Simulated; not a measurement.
# Cs on Cd(0001): change of the work function, part 2 of 2

How does one ordered layer of Cs (fcc site) change the work function of Cd(0001), and what dipole does each adsorbate carry?

Plane-wave DFT, PBE, built-in PAW (the session's first sound run).

So far, work function, upper face (eV): step 2 (the clean slab) 3.68; step 3 (the covered slab) 1.80; step 5 (the slab at 0.25 ML, atoms frozen) 1.80.

## Step 6: The substrate of the 0.25 ML cell alone

System of this step: Cs/Cd(0001), substrate alone, atoms held. The cell holds 16 atoms: 16 Cd. Cell: a = 5.960 Å, b = 5.960 Å, c = 30.301 Å, α = 90.0°, β = 90.0°, γ = 60.0°. Vacuum lies along c.

The second part, atoms unmoved.

Input file input.yaml:

```yaml
crystal:
  lattice:
    - [5.96, 0.0, 0.0]
    - [2.98, 5.1615114066, 0.0]
    - [0.0, 0.0, 30.3013569253]
  atoms:
    - { symbol: Cd, position: [0.3333333333, 0.3333333333, 0.2970164017] }
    - { symbol: Cd, position: [0.0, 0.0, 0.3897561429] }
    - { symbol: Cd, position: [0.3345751627, 0.3345751627, 0.4869852592] }
    - { symbol: Cd, position: [-0.0006585832, -0.0006585832, 0.5784081581] }
    - { symbol: Cd, position: [0.3333333333, 0.8333333333, 0.2970164017] }
    - { symbol: Cd, position: [0.0, 0.5, 0.3897561429] }
    - { symbol: Cd, position: [0.3345751627, 0.8308496745, 0.4869852592] }
    - { symbol: Cd, position: [-0.0006585832, 0.5013171665, 0.5784081581] }
    - { symbol: Cd, position: [0.8333333333, 0.3333333333, 0.2970164017] }
    - { symbol: Cd, position: [0.5, 0.0, 0.3897561429] }
    - { symbol: Cd, position: [0.8308496745, 0.3345751627, 0.4869852592] }
    - { symbol: Cd, position: [0.5013171665, -0.0006585832, 0.5784081581] }
    - { symbol: Cd, position: [0.8333333333, 0.8333333333, 0.2970164017] }
    - { symbol: Cd, position: [0.5, 0.5, 0.3897561429] }
    - { symbol: Cd, position: [0.8333333333, 0.8333333333, 0.4863983805] }
    - { symbol: Cd, position: [0.5, 0.5, 0.6050908752] }
kpoints:
  mp_grid: { grid: [6, 6, 1] }
hamiltonian:
  xc: pbe
scf:
  occupations: { method: fermi_dirac, width: 0.1 }
  convergence: { dr2_threshold: 1.0e-08 }
efield:
  axis: 3
  dipole_correction: true
  ramp_position: 0.97
  ramp_width: 0.06
output:
  write_potential: true
  write_density: true
  volumetric_format: npy
```

Launch:

```
dft run input.yaml --threads 4 --pin off --max-ram 12288MiB --backend cpu --events-out ev --progress --plain --runs-dir out
```

Run time: 44 s. Hardware: 4 threads of Arm Neoverse V2, shared host; peak memory 3.7 GiB; 2.9 min of CPU time.

Numbers from this step:

```
energy at zero smearing        : -132070.3336 eV
work function, upper face      : 3.701 eV
work function, lower face      : 3.759 eV
dipole along the normal        : 0.009885 e·Å
step between the vacuum levels : -0.05815 eV
```

The work function of the upper face is 3.70 eV.

## Step 7: The adsorbate layer of the 0.25 ML cell alone

System of this step: Cs/Cd(0001), adsorbate layer alone, atoms held. The cell holds 1 atom: 1 Cs. Cell: a = 5.960 Å, b = 5.960 Å, c = 30.301 Å, α = 90.0°, β = 90.0°, γ = 60.0°. Vacuum lies along c.

The third part; a free layer of atoms may carry a moment, so spin is on.

input.yaml, the sections that differ from step 6:

```yaml
crystal:
  lattice:
    - [5.96, 0.0, 0.0]
    - [2.98, 5.1615114066, 0.0]
    - [0.0, 0.0, 30.3013569253]
  atoms:
    - { symbol: Cs, position: [0.1666666667, 0.1666666667, 0.6911555629], spin: 1.0 }
magnetization:
  spin_polarized: true
# kpoints, hamiltonian, scf, efield, output: as in step 6
```

Run time: 6 s. Hardware: 4 threads; peak memory 0.96 GiB; 23 s of CPU time.

This step gave:

* energy at zero smearing: -5670.5356 eV
* work function, upper face: 2.177 eV
* dipole along the normal: 3.70e-5 e·Å

At this spacing and smearing the free layer keeps no moment.

## Step 8: Density difference at 0.25 ML

This step: plane-wave DFT, PBE, built-in PAW; density difference on adsorption.

The densities of the parts are taken from that of the whole and averaged over planes; the first moment of what is left gives the step in the potential.

This step gave:

- largest charge moved: 0.004843 e/Å²
- potential step from the moved charge: -1.952 eV

The electron density difference oscillates, so the rows of the table below give means over windows of 2.95 Å about each position, cut where the curve ends. Its maxima inside the range that stand out by 2 % of the span (Å: e/Å³): 9.5: 1.2e-4, 12.5: 4.2e-4, 16.3: 2.1e-4, 19.2: 0.00533, 21.9: -6.2e-4. Its minima: 10.7: -2.8e-4, 13.5: -3.7e-4, 17.5: -0.00155, 21.0: -0.00215, 22.7: -0.00124.

Planar mean, whole system less its parts. Table of electron density difference by z; means over each step:

```csv
z (Å),electron density difference (e/Å³)
1.48,1.4e-8
4.43,1.8e-6
7.38,3.0e-6
10.33,-2.1e-5
13.28,2.0e-5
16.23,-2.8e-4
19.18,0.00159
22.13,-0.00125
25.08,-7.0e-5
28.03,5.9e-6
```

Planar mean, whole system less its parts. Table of electrons moved below z by z:

```csv
z (Å),electrons moved below z (e/Å²)
4,2.0e-7
5,1.3e-6
6,7.2e-6
7,2.8e-5
8,4.3e-5
9,1.4e-5
10,7.8e-5
11,-1.2e-4
12,2.3e-5
13,2.6e-4
14,5.9e-6
15,8.0e-6
16,4.3e-5
17,-3.8e-5
18,-0.00125
19,0.00164
20,0.00479
21,0.00302
22,0.00170
23,6.0e-4
24,1.4e-5
25,-5.3e-5
26,-2.8e-5
27,-1.0e-5
28,-3.1e-6
29,-1.0e-6
30,-5.1e-7
```

## Step 9: The same run with other settings: magnetization = {"spin_polarized": true}

This step: plane-wave DFT, PBE, built-in PAW, but for the change named below.

System of this step: Cd(0001). The cell holds 4 atoms: 4 Cd. Cell: a = 2.980 Å, b = 2.980 Å, c = 26.430 Å, α = 90.0°, β = 90.0°, γ = 60.0°. Vacuum lies along c.

A run with a changed input: it repeats the earlier run at 0 ML with magnetization to spin_polarized: true.

input.yaml, the sections that differ from step 7:

```yaml
crystal:
  lattice:
    - [2.98, 0.0, 0.0]
    - [1.49, 2.5807557033, 0.0]
    - [0.0, 0.0, 26.43042]
  atoms:
    - { symbol: Cd, position: [0.6666666667, 0.6666666667, 0.3405167228] }
    - { symbol: Cd, position: [0.0, 0.0, 0.4468389076] }
    - { symbol: Cd, position: [0.6666666667, 0.6666666667, 0.5531610924] }
    - { symbol: Cd, position: [0.0, 0.0, 0.6594832772] }
kpoints:
  mp_grid: { grid: [12, 12, 1] }
relax:
  f_tol: 0.02
  max_steps: 60
  constraints: [{ sites: [0, 1] }]
# hamiltonian, scf, efield, output, magnetization: as in step 7
```

It took 9 s on 4 threads; peak memory 0.63 GiB.

Step by step:

```csv
step,energy less that of the first step (eV),largest force component (eV/Å)
1,0.0000,0.0997
2,-0.0090,0.0061
```

Forces are held to the 6 operations that the run works with; a distortion that breaks them can't arise in this run.

The atoms that moved most (Å):

```csv
atom,dx,dy,dz,length
Cd4,0.000,0.000,0.178,0.178
Cd3,0.000,0.000,0.093,0.093
```

The relaxed structure:

```xyz
4
Lattice="2.9800 0.0000 0.0000 1.4900 2.5808 0.0000 0.0000 0.0000 26.4304" Properties=species:S:1:pos:R:3
Cd    2.9800    1.7205    9.0000
Cd    0.0000    0.0000   11.8101
Cd    2.9800    1.7205   14.7129
Cd    0.0000    0.0000   17.6085
```

This step gave:

```yaml
energy_at_zero_smearing: -33017.6267 eV
work_function_upper_face: 3.682 eV
work_function_lower_face: 3.724 eV
dipole_along_the_normal: 0.001798 e·Å
step_between_the_vacuum_levels: -0.04230 eV
```

```csv
quantity,this run,earlier run,difference
"work function, upper face (eV)",3.682,3.682,-1.1e-4
"work function, lower face (eV)",3.724,3.724,3.1e-4
dipole along the normal (e·Å),0.001798,0.001780,1.8e-5
```

Nothing in the table moves by 0.01 in its unit (for the dipole 0.5 % and 5e-5 e·Å). The run took 21 SCF cycles against 15.

## Step 10: Results

```
work function of the clean face                                                           : 3.68 eV
work function at 0.25 ML                                                                  : 1.80 eV
dipole per adsorbate at 0.25 ML, positive end outwards                                    : 1.61 D
step of the potential from the moved charge at 0.25 ML, upper less lower side, atoms held : -1.95 eV
```

**Reading.** Cs lowers the work function of Cd(0001) at the lowest coverage, by 1.88 eV: the adsorbate layer has its positive end outwards. One coverage alone was completed, so no trend follows. The slab has 4 layers, at the tabulated experimental lattice constant, one starting site was run, and quantum-size effects of a slab this thin can reach one or two tenths of an eV.

[Logs are printed without paths, hosts, clocks, repeated set-up lines and the standing remarks that a program may print on its own settings, such as how far it seeks lower states.]

[Hosts, paths, dates, database ids (printed as entryN), source tags and the programs' standing remarks are cut or masked in the printed files.]

[Maps of the electrostatic potential energy from the program leave out the sawtooth potential of an applied field or a dipole correction, so their vacuum need not be flat; planar profiles and work functions include it.]
